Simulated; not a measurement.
# ZrS2 on WS2: bands of a van der Waals stack, part 2 of 4

Aim: the bands of ZrS2 on WS2, sorted by sheet, and how their edges line up. Spin–orbit coupling is left out of the bands unless a step names it.

DFT, PBEsol, plane-wave PAW, default files, scalar-relativistic.

So far, gap on the k-mesh (eV): step 2 (relaxing the atoms) 0.441.

**3. Unfolding onto the small cell**

The supercell folds the bands of 3 small cells together. Projecting each state on the small cell's wave vectors undoes that and gives the initial-state part of what angle-resolved photoemission maps, without matrix elements.

input.yaml reads:

```yaml
crystal:
  lattice:
    - [6.3016713852, 0.0, 0.0]
    - [-3.1508356926, 5.4574075059, 0.0]
    - [0.0, 0.0, 23.195997001]
  atoms:
    - { symbol: S, position: [0.3354401407, 0.335023226, 0.6922012481] }
    - { symbol: S, position: [0.664976774, 0.0004169147, 0.6922012481] }
    - { symbol: S, position: [-0.0004169147, 0.6645598593, 0.6922012481] }
    - { symbol: Zr, position: [0.0, 0.0, 0.6314239486] }
    - { symbol: Zr, position: [0.3333333333, 0.6666666667, 0.6297142063] }
    - { symbol: Zr, position: [0.6666666667, 0.3333333333, 0.6290943305] }
    - { symbol: S, position: [0.330647574, 0.9995856777, 0.5681947682] }
    - { symbol: S, position: [0.6689381037, 0.669352426, 0.5681947682] }
    - { symbol: S, position: [0.0004143223, 0.3310618963, 0.5681947682] }
    - { symbol: S, position: [0.0001686146, 0.502164089, 0.4400415301] }
    - { symbol: S, position: [0.0, 0.0, 0.4405211741] }
    - { symbol: S, position: [0.497835911, 0.4980045256, 0.4400415301] }
    - { symbol: S, position: [0.5019954744, -0.0001686146, 0.4400415301] }
    - { symbol: W, position: [0.1654234128, 0.3330513752, 0.3729469004] }
    - { symbol: W, position: [0.1676279624, 0.8345765872, 0.3729469004] }
    - { symbol: W, position: [0.6666666667, 0.3333333333, 0.3729322401] }
    - { symbol: W, position: [0.6669486248, 0.8323720376, 0.3729469004] }
    - { symbol: S, position: [3.96915e-05, 0.5009612968, 0.3055808551] }
    - { symbol: S, position: [0.0, 0.0, 0.3055887787] }
    - { symbol: S, position: [0.4990387032, 0.4990783947, 0.3055808551] }
    - { symbol: S, position: [0.5009216053, -3.96915e-05, 0.3055808551] }
kpoints:
  mp_grid: { grid: [6, 6, 1] }
scf:
  occupations: { method: fermi_dirac, width: 0.02 }
  n_extra_bands: 23
hamiltonian:
  xc: pbesol
  pseudopotentials: { kind: paw }
output:
  forces: true
  write_potential: true
  volumetric_format: []
  efg: { contact_densities: true }
  dos:
    projected:
      site_lists:
        upper: [0, 1, 2, 3, 4, 5, 6, 7, 8]
        lower: [9, 10, 11, 12, 13, 14, 15, 16, 17, 18, 19, 20]
    de: 0.05
    e_range: [-30, 12]
    method: { smearing: { sigma: 0.12, scheme: gaussian } }
  eigenstates:
    kpoints:
      - [0.0, 0.0, 0.0]
      - [-0.0625, 0.0, 0.0]
      - [-0.125, 0.0, 0.0]
      - [-0.1875, 0.0, 0.0]
      - [-0.25, 0.0, 0.0]
      - [-0.3125, 0.0, 0.0]
      # [... 29 more points ...]
      - [0.0, -0.125, 0.0]
      - [0.0, -0.0625, 0.0]
    e_range: [-6.0, 4.0]
    unfold:
      supercell_matrix: [[2, 1, 0], [-1, 1, 0], [0, 0, 1]]
      layers: { axis: 3, edges: [0.013805, 0.504358, 0.983976] }
efield:
  axis: 3
  dipole_correction: true
```

Run with:

```bash
> dft run input.yaml --threads 4 --pin off --max-ram 20480MiB --backend cpu --events-out ev --progress --plain --runs-dir out
```

Numbers of over 12 decimals in the logs are rounded to 6 here.

The log of the run:

```text
[...]
Zr, W: output.efg is read without spin–orbit coupling, which moves field gradients at and beside such atoms by some per cent and up to a factor of two; PAW files take it under magnetization.noncollinear and magnetization.spin_orbit
[...]
Crystal: 21 atoms, lattice volume = 797.729 Å³
Basis set: ecut = 420 eV, 15629 PW (Γ), exchange–correlation on 90×90×320 points (8 copies of the dense FFT grid, shifted against one another)
Bands: 111, of which v1, the nominal top of the filled ones, is band 88 counted from 1 (87 counted from 0)
Symmetry: 3 space group operations
[...]
k-points: 8 of 36 (time reversal used)
[...]
SCF iter   1: F=—  HF=-65825.633787 eV  |F-HF|=—  |Δ(HF+E_count)|=         —  Δρ=5.67e-3  dr2=9.33e-1  ethr=1.77e-3  p=-0.147 e·Å  D=-3.33e-2 V/Å  ΔV_dip=0.77 eV  dr2_dipole=1.30e-1  V_vac-E_F(+/−)=5.85/5.08 eV  ⟨swp⟩=8.2  Hψ=4066  notcnv=0  defer=14
[...]
SCF iter  12: F=-65825.487078 eV  HF=-65825.487078 eV  |F-HF|=3.20e-10  |Δ(HF+E_count)|=   1.50e-8  Δρ=6.71e-7  dr2=6.92e-9  ethr=5.68e-11  p=-0.031 e·Å  D=-7.02e-3 V/Å  ΔV_dip=0.16 eV  dr2_dipole=1.87e-9  V_vac-E_F(+/−)=5.58/5.42 eV  ⟨swp⟩=8.0  Hψ=6293  notcnv=0
SCF 1 converged in 12 iterations: F = -65825.487078 eV  dr2 = 6.92e-9
[...]
NSCF: frozen V_eff on 37 k-points
efield: sawtooth ramp at fractional position 0.9489 (kept from the solve that this one continues, or follows in the run), width 0.1000; the density the first Hamiltonian is built on has a dipole p = -0.031 e·Å; the dipole correction subtracts the counter field D = -7.02e-3 V/Å, which shifts the + side's vacuum level by +0.16 eV against the − side's; the planar-averaged density in the ramp window peaks in size at 1.9e-6 e/Å³
SCF converged after 12 iterations
Free energy (F): -65825.487078 eV
[...]
Internal energy: -65825.487077 eV  (E = F + TS)
E sigma→0 (E₀):  -65825.487077 eV
Entropy (-TS):   -0.000001 eV (-0.000 meV/atom)
Fermi energy:    2.368850 eV
Dipole field:    D = -0.007046 V/Å  (p = -0.031062 e·Å, saw-weighted, corrected)
Work function:   Φ+ = 5.5842 eV   Φ− = 5.4208 eV
[...]
--- Forces (eV/Å), atoms counted from 1 ---
  atom   1  S      0.00131200     0.00353632     0.06158419
  atom   2  S     -0.00371854    -0.00063194     0.06158419
  atom   3  S      0.00240655    -0.00290438     0.06158419
  atom   4  Zr     0.00000000     0.00000000     0.10357949
  atom   5  Zr     0.00000000     0.00000000     0.10337517
  atom   6  Zr     0.00000000     0.00000000     0.10391854
  atom   7  S     -0.00358801    -0.00145147     0.04667006
  atom   8  S      0.00053700     0.00383304     0.04667006
  atom   9  S      0.00305101    -0.00238157     0.04667006
  atom  10  S     -0.00070219     0.00166130    -0.01605162
  atom  11  S     -0.00000000     0.00000000    -0.01893404
  atom  12  S     -0.00108764    -0.00143876    -0.01605162
  atom  13  S      0.00178982    -0.00022254    -0.01605162
  atom  14  W     -0.00002633    -0.00009785    -0.07567076
  atom  15  W     -0.00007157     0.00007173    -0.07567076
  atom  16  W     -0.00000000    -0.00000000    -0.07406391
  atom  17  W      0.00009790     0.00002612    -0.07567076
  atom  18  S      0.00010825     0.00020010    -0.06718110
  atom  19  S     -0.00000000     0.00000000    -0.06589442
  atom  20  S     -0.00022742    -0.00000630    -0.06718110
  atom  21  S      0.00011917    -0.00019380    -0.06718110
  max |Σ_I F_I| component: 3.32e-5 eV/Å
--- PAW observables at the nuclei: V_zz in 10²¹ V/m², potentials from the cell's mean, atoms counted from 1 ---
  atom   1  S  V_zz =    -0.453937   η = 0.5985   by run symmetry: allowed
            electrostatic potential = -1628.628452 V   contact ρ = 19700.982580 e/Å³
  atom   2  S  V_zz =    -0.453937   η = 0.5985   by run symmetry: allowed
            electrostatic potential = -1628.628452 V   contact ρ = 19700.982581 e/Å³
  atom   3  S  V_zz =    -0.453937   η = 0.5985   by run symmetry: allowed
            electrostatic potential = -1628.628452 V   contact ρ = 19700.982581 e/Å³
  atom   4  Zr V_zz =    -1.138190   η = 0.0000   by run symmetry: allowed
            electrostatic potential = -5915.037956 V   contact ρ = 489715.182410 e/Å³
  atom   5  Zr V_zz =    -1.220018   η = 0.0000   by run symmetry: allowed
            electrostatic potential = -5915.019808 V   contact ρ = 489715.011238 e/Å³
  atom   6  Zr V_zz =    -1.244332   η = 0.0000   by run symmetry: allowed
            electrostatic potential = -5915.024966 V   contact ρ = 489714.967650 e/Å³
  atom   7  S  V_zz =    +0.322693   η = 0.3799   by run symmetry: allowed
            electrostatic potential = -1628.551794 V   contact ρ = 19701.254747 e/Å³
  atom   8  S  V_zz =    +0.322693   η = 0.3799   by run symmetry: allowed
            electrostatic potential = -1628.551794 V   contact ρ = 19701.254748 e/Å³
  atom   9  S  V_zz =    +0.322693   η = 0.3799   by run symmetry: allowed
            electrostatic potential = -1628.551794 V   contact ρ = 19701.254748 e/Å³
  atom  10  S  V_zz =    -4.567526   η = 0.0457   by run symmetry: allowed
            electrostatic potential = -1627.939019 V   contact ρ = 19703.629179 e/Å³
  atom  11  S  V_zz =    -4.603488   η = 0.0000   by run symmetry: allowed
            electrostatic potential = -1627.930582 V   contact ρ = 19703.514641 e/Å³
  atom  12  S  V_zz =    -4.567526   η = 0.0457   by run symmetry: allowed
            electrostatic potential = -1627.939019 V   contact ρ = 19703.629179 e/Å³
  atom  13  S  V_zz =    -4.567526   η = 0.0457   by run symmetry: allowed
            electrostatic potential = -1627.939019 V   contact ρ = 19703.629179 e/Å³
  atom  14  W  V_zz =   -17.552735   η = 0.0381   by run symmetry: allowed
            electrostatic potential = -14795.604663 V   contact ρ = 8810862.629531 e/Å³
  atom  15  W  V_zz =   -17.552735   η = 0.0381   by run symmetry: allowed
            electrostatic potential = -14795.604663 V   contact ρ = 8810862.629532 e/Å³
  atom  16  W  V_zz =   -17.274064   η = 0.0000   by run symmetry: allowed
            electrostatic potential = -14795.601203 V   contact ρ = 8810862.891131 e/Å³
  atom  17  W  V_zz =   -17.552735   η = 0.0381   by run symmetry: allowed
            electrostatic potential = -14795.604663 V   contact ρ = 8810862.629548 e/Å³
  atom  18  S  V_zz =    -5.088058   η = 0.0170   by run symmetry: allowed
            electrostatic potential = -1627.945216 V   contact ρ = 19703.225141 e/Å³
  atom  19  S  V_zz =    -5.029787   η = 0.0000   by run symmetry: allowed
            electrostatic potential = -1627.942942 V   contact ρ = 19703.214578 e/Å³
  atom  20  S  V_zz =    -5.088058   η = 0.0170   by run symmetry: allowed
            electrostatic potential = -1627.945216 V   contact ρ = 19703.225141 e/Å³
  atom  21  S  V_zz =    -5.088058   η = 0.0170   by run symmetry: allowed
            electrostatic potential = -1627.945216 V   contact ρ = 19703.225141 e/Å³
--- Band table (eV; the first three rows and the last of 8) ---
  k-point 0: bands = [... 84 lower, 1.1196, 1.5177, 1.5177, 2.1577, 3.1606, 3.1606, 3.8896, 3.9069, ... 19 higher]
  k-point 1: bands = [... 84 lower, 1.2125, 1.3432, 1.3521, 2.0868, 3.3406, 3.4032, 3.6115, 3.8183, ... 19 higher]
  k-point 2: bands = [... 84 lower, 1.2061, 1.4179, 1.4287, 1.7699, 2.9955, 3.5544, 3.6468, 3.6968, ... 19 higher]
  k-point 7: bands = [... 84 lower, 1.1590, 1.1760, 1.1766, 2.0327, 2.7724, 2.7780, 2.7853, 3.9292, ... 19 higher]
```

It took 3.7 min on 4 threads of Arm Neoverse V1, shared host; peak memory 3.6 GiB.

Reading the cycles: dr2 is the Hartree energy of the density residual (eV), the measure of convergence; HF is the Harris–Foulkes estimate of the energy, which meets the free energy F at convergence.

Numbers from this step:

```yaml
free_energy: -65825.4871 eV
zero_of_energy: valence-band maximum
share_of_occupied_states_in_no_projected_shell: 0.0097 of the occupied states in the window
```

A(k,E), total over k along the path and E. Zero: valence-band maximum.

Ten even steps from '_' (0.1 eV⁻¹) to '@' (6.5 eV⁻¹), each cell a mean:
```
::....::::::....--==::..::::..--==::..____....__..::::....::
==------==++++++--::::------::....----::::--++**++====----==
@@@@@@##++==------------::::------==++**####**++**##%%@@@@%%
++======++++++==++==::..____..--========----==++++++++==++++
....::----::........::::::::::..--++==------::....______....
::::::::----======--..______..::..____..______________::::::
____________......--==++======--::..________________::______
________________________....______::::::::..____....________
__________________________________________......____________
__________________......::........__________________________
______..::::::::::::..--++==::..::::..______..........______
--::::....::==----==####++**%%**++======------::......::::--
::::..::----::::==****++####++====++++++++======------::::::
++****==----==++++====--::::==**--::::::--==++++**++==++**++
++========++++--------..::::::::++==--------------==++====++
++++**####**++------::::::::::--::==--::----------++####++++
----====++==--**##++============**++**++++++++++++======----
::----::::--****==**@@@@@@@@@@%%******++++============------
**++====****++++++--..........::==++++++======------::--==**
..::--==--==--::::--==--------------==============--------::
::::::::::....____....::::::........::--==++==----====::::::
------::........______________________....__..::....::------
```
Columns: k along the path (Å⁻¹) from 0 to 2.72; rows upwards: E (eV) from -5.49 to 3.91.

A(k,E), top over k along the path and E. Zero: valence-band maximum.

Values in eV⁻¹, 12 rows by 16 columns, each cell a mean:
```
0.23 0.27 0.48 0.52 0.26 0.21 0.04 0.07 0.44 0.37 0.24 0.45 0.57 0.36 0.24 0.23
1.83 1.36 1.17 1.06 0.93 0.36 0.14 0.18 0.56 1.19 1.87 1.90 1.83 2.03 2.09 1.95
1.40 1.68 1.41 1.15 0.86 1.04 1.12 1.12 1.47 1.23 0.42 0.19 0.14 0.16 0.42 1.22
0.27 0.46 0.85 1.23 1.79 2.14 2.13 2.14 1.50 0.80 0.27 0.14 0.12 0.58 0.95 0.34
0.05 0.06 0.07 0.09 0.12 0.21 0.41 0.32 0.22 0.48 0.95 1.05 1.06 0.61 0.08 0.05
0.06 0.07 0.10 0.22 0.38 0.49 1.73 1.11 0.40 0.33 0.14 0.12 0.12 0.09 0.07 0.06
0.17 0.26 0.83 0.95 1.30 2.36 1.43 2.01 2.05 1.66 1.24 0.86 0.76 0.37 0.20 0.17
1.42 1.33 0.79 1.18 1.55 0.77 0.30 0.41 1.09 0.66 1.18 1.59 1.69 1.95 1.41 1.41
2.05 2.28 2.52 1.59 0.96 0.55 0.60 0.55 0.75 1.76 1.74 1.84 1.80 2.12 2.58 2.07
1.77 1.59 1.49 2.34 1.92 2.00 2.07 2.07 1.84 1.70 1.69 1.53 1.61 1.43 1.45 1.77
1.80 1.71 1.52 1.01 1.19 1.09 1.01 1.04 1.15 1.21 1.22 0.66 0.38 0.47 1.26 1.78
0.16 0.19 0.18 0.10 0.08 0.12 0.17 0.15 0.10 0.09 0.21 0.83 1.05 0.98 0.44 0.17
```
Columns: k along the path (Å⁻¹) from 0 to 2.72; rows upwards: E (eV) from -5.49 to 3.91.

A(k,E), bottom over k along the path and E. Zero: valence-band maximum.

Values in eV⁻¹, 12 rows by 16 columns, each cell a mean:
```
1.69 1.48 1.91 1.80 2.05 1.61 1.84 1.59 1.76 1.54 0.69 1.07 1.67 2.13 1.70 1.71
3.42 3.31 2.56 1.92 1.80 1.77 1.34 1.57 1.87 1.66 2.19 2.06 2.05 2.45 3.23 3.41
0.21 0.32 0.67 0.97 0.60 0.21 0.13 0.15 0.44 1.27 1.47 1.56 1.19 0.77 0.33 0.21
0.07 0.09 0.11 0.12 0.10 0.08 0.07 0.07 0.09 0.12 0.17 0.14 0.12 0.11 0.09 0.07
0.15 0.12 0.09 0.09 0.10 0.20 0.35 0.29 0.14 0.11 0.17 0.12 0.09 0.09 0.12 0.15
0.34 0.63 0.87 0.80 0.99 0.91 0.59 0.71 0.91 0.77 0.55 0.55 0.61 0.78 0.61 0.34
1.67 1.15 0.98 1.19 1.31 1.88 3.20 2.52 1.50 1.68 1.87 1.63 1.26 1.12 1.29 1.69
2.02 2.22 1.86 1.91 1.69 2.01 1.30 1.86 2.17 1.30 0.94 1.45 1.92 1.70 1.94 1.99
1.56 1.44 1.67 1.34 1.79 1.43 1.11 1.13 1.53 1.46 1.38 0.91 0.74 1.26 1.50 1.57
0.65 0.97 1.12 1.87 2.38 2.62 2.82 2.76 2.55 2.43 1.71 1.54 1.63 1.48 1.11 0.66
0.86 1.02 1.51 1.55 1.19 1.01 0.97 0.99 1.04 1.54 2.03 2.42 2.49 1.87 1.03 0.86
1.71 1.55 1.19 0.78 0.63 0.63 0.64 0.63 0.57 0.56 1.27 1.12 0.90 1.12 1.57 1.71
```
Columns: k along the path (Å⁻¹) from 0 to 2.72; rows upwards: E (eV) from -5.49 to 3.91.

Peaks of A(k,E) at the labelled points: for each region the eleven nearest the zero at most, each over 6 % of that point's highest, and the highest may be left out; weight and spread sum the levels within three half widths or 0.3 eV, so near peaks share levels. Peaks of the spectral function, the first 40 of 93 rows:

```csv
point,weight on,E (eV),A (1/eV),weight near the peak,rms spread of levels (eV)
K,total,-2.87,4.321,1.827,0.084
K,total,-2.49,5.618,2.054,0.101
K,total,-2.27,3.274,3.37,0.226
K,total,-2.01,5.019,2.755,0.188
K,total,-1.73,3.875,2.257,0.134
K,total,-1.33,1.981,1.511,0.132
K,total,-1.05,3.76,1.404,0.117
K,total,-0.01,0.647,0.165,0
K,total,1.75,3.334,1.007,0.033
K,total,2.55,6.728,2.842,0.144
K,total,2.85,8.301,4.048,0.165
K,top,-4.71,0.479,0.096,0.023
K,top,-3.97,6.536,2.89,0.077
K,top,-2.85,2.418,0.628,0.017
K,top,-2.49,4.381,1.748,0.104
K,top,-2.27,2.577,2.3,0.201
K,top,-2.01,2.156,1.047,0.129
K,top,1.73,3.213,0.992,0.009
K,top,2.53,5.683,1.908,0.028
K,bottom,-4.71,3.074,0.967,0.025
K,bottom,-3.59,0.956,0.269,0.085
K,bottom,-3.01,3.228,1.199,0.074
K,bottom,-2.51,1.257,0.306,0.042
K,bottom,-1.99,2.919,1.708,0.136
K,bottom,-1.73,3.495,1.703,0.134
K,bottom,-1.33,1.844,1.452,0.134
K,bottom,-1.05,3.5,1.346,0.118
K,bottom,-0.01,0.599,0.164,0
K,bottom,2.85,7.63,3.061,0.093
K,bottom,3.29,3.511,1.735,0.126
Γ,total,-2.49,3.048,0.893,0.029
Γ,total,-1.99,1.694,0.49,0.119
Γ,total,-1.33,9.072,3.978,0.122
Γ,total,-1.07,4.367,3.191,0.121
Γ,total,-0.65,6.665,1.951,0
Γ,total,-0.01,2.453,0.67,0
Γ,total,1.01,6.43,1.992,0
Γ,total,2.05,3.287,0.979,0
Γ,total,2.85,2.554,0.904,0.095
Γ,total,3.05,1.806,2.076,0.203
```

The DOS has structure finer than the step of the table below, so its rows give means over 2 eV, whole bins alone (the curve runs from -29.4 to 3.64 eV). Peaks (eV: height): total -27.4: 61.0, -3.9: 26.6, -2.9: 28.4, 2.7: 30.3; S 3p -3.9: 18.0, -2.9: 19.2, -2.1: 17.1, -1.7: 18.2; S 3s -12.6: 16.5, -12.0: 17.9; W 5d -3.6: 4.90, -1.0: 6.82, 2.7: 12.0, 3.2: 10.1; Zr 4d -3.2: 5.07, 1.0: 5.44, 2.2: 5.48, 2.9: 10.9.

* holds the states left over by the projection beside any projected weight of its own, shared among the starred shells. DOS against E, zero at the valence-band maximum; means over each step; 7 of 10 lines; values in states/eV/cell:

```csv
E (eV),total,S 3p,S 3s,W 5d,Zr 4d,Zr 5s,W 6s
-28,8.99,0.132,0.0465,0,0.0121,0.0131,3.9e-6
-26,0.0131,1.3e-4,0,0,0,5.1e-6,0
-24,0,0,0,0,0,0,0
-22,0,0,0,0,0,0,0
-20,0,0,0,0,0,0,0
-18,0,0,0,0,0,0,0
-16,0.0555,0.00154,0.0309,8.8e-5,0,7.4e-5,0.0227
-14,3.43,0.152,2.47,0.151,0.00298,0.0699,0.545
-12,10.5,0.178,8.47,0.749,0.559,0.376,0.0676
-10,0,0,0,0,0,0,0
-8,0.00142,9.2e-4,7.4e-5,2.3e-4,0,0,1.6e-4
-6,6.25,3.84,0.220,1.71,0.0570,0.0207,0.294
-4,18.4,11.8,0.629,2.87,2.24,0.296,0.211
-2,17.9,13.0,0.384,2.75,1.23,0.0524,0.0534
0,4.71,1.79,0.0811,1.75,0.908,0.0234,0.0275
2,13.8,3.54,0.139,4.21,5.23,0.0686,0.0977
```

Sums over each group's atoms; a table of it gives point samples, which can step over narrow peaks. DOS of the group against E, zero at the valence-band maximum; 7 of 9 lines; values in states/eV:

```csv
E (eV),lower: S 3p,upper: S 3p,lower: W 5d,upper: S 3s,upper: Zr 4d,lower: S 3s,upper: Zr 5s
-16,0,0,0,0,0,0,0
-14,0.0984,0.00195,0.0456,0.00492,6.6e-4,1.12,0.00165
-12,0.0549,0.0980,0.0634,14.2,1.85,0.269,0.354
-10,0,0,0,0,0,0,0
-8,0,0,0,0,0,0,0
-6,6.31,0.118,3.41,0.00381,0.0251,0.298,0.00319
-4,4.33,7.96,2.13,0.202,2.78,0.291,0.297
-2,8.54,6.51,2.31,0.159,0.893,0.340,0.0684
0,0.370,0.128,0.736,0.00318,0.0210,0.0322,0.00142
2,2.10,1.04,3.56,0.0320,3.07,0.0646,0.0245
```

This run's widths, added to any smearing of the DOS itself: Gaussian 0.45 eV, Lorentzian 0.2 eV plus 0.08 an eV of depth. Table of intensity by binding energy, zero at the valence-band maximum; values in % of the maximum within 13 eV:

```csv
binding energy (eV),21.2 eV,60 eV,1486.7 eV,8047.8 eV
0,10.3,8.57,17.9,15.7
2,64.5,77.4,73.1,41.6
4,75.3,75.2,78.3,46.8
6,18.9,12.5,36.3,32.4
8,1.89,3.20,6.14,5.48
10,0.708,6.38,10.9,10.4
12,-,57.8,93.4,89.2
14,-,9.89,30.0,34.9
16,-,2.70,7.22,7.70
18,-,1.79,4.58,4.20
20,-,1.92,5.16,4.34
22,-,2.92,8.19,6.58
24,-,6.36,18.3,14.4
26,-,24.0,69.9,54.8
28,-,42.4,123,96.6
```

Maxima picked by a test of local sharpness, so broad peaks and shoulders can be missing; peaks within 0.45 eV of a curve's cut are left out. Valence peaks, by row:

```csv
photon energy (eV),binding energy (eV),height (% of the maximum within 13 eV),main shell,its share (%)
21.2,3.039,100,Zr 4d,47.11
60,27.39,52.66,Zr 4p,97.85
60,12.09,58.51,S 3s,90.93
60,2.989,100,S 3p,76.47
60,1.789,80.43,S 3p,85.94
1487,27.39,153.3,Zr 4p,99.38
1487,12.29,100,S 3s,86.23
1487,5.739,38.6,W 5d,59.86
1487,3.039,93.39,S 3p,37.26
1487,1.039,72.06,W 5d,62.04
8048,27.39,120.1,Zr 4p,99.41
8048,12.44,100,S 3s,86.49
8048,5.839,33.64,W 5d,71.93
8048,4.489,47.24,W 5d,59.43
8048,3.589,50.8,W 5d,67.06
8048,0.9388,56.87,W 5d,85.58
```

From the valence-band maximum. Planar mean, electrostatic potential against z:

```csv
z (Å),"planar mean, electrostatic potential (eV)"
0,5.71
1,5.64
2,5.63
3,5.63
4,5.63
5,5.56
6,3.92
7,-7.92
8,-9.33
9,-14.9
10,-8.41
11,1.14
12,4.55
13,-4.63
14,-7.93
15,-10.8
16,-5.61
17,3.73
18,5.71
19,5.79
20,5.79
21,5.80
22,5.79
23,5.73
```

(Continued in part 3 of 4.)

[Logs are printed without paths, hosts, clocks, repeated set-up lines and the standing remarks that a program may print on its own settings, such as how far it seeks lower states.]

[Hosts, paths, dates, database ids (printed as entryN), source tags and the programs' standing remarks are cut or masked in the printed files.]

[Maps of the electrostatic potential energy from the program leave out the sawtooth potential of an applied field or a dipole correction, so their vacuum need not be flat; work functions include it.]
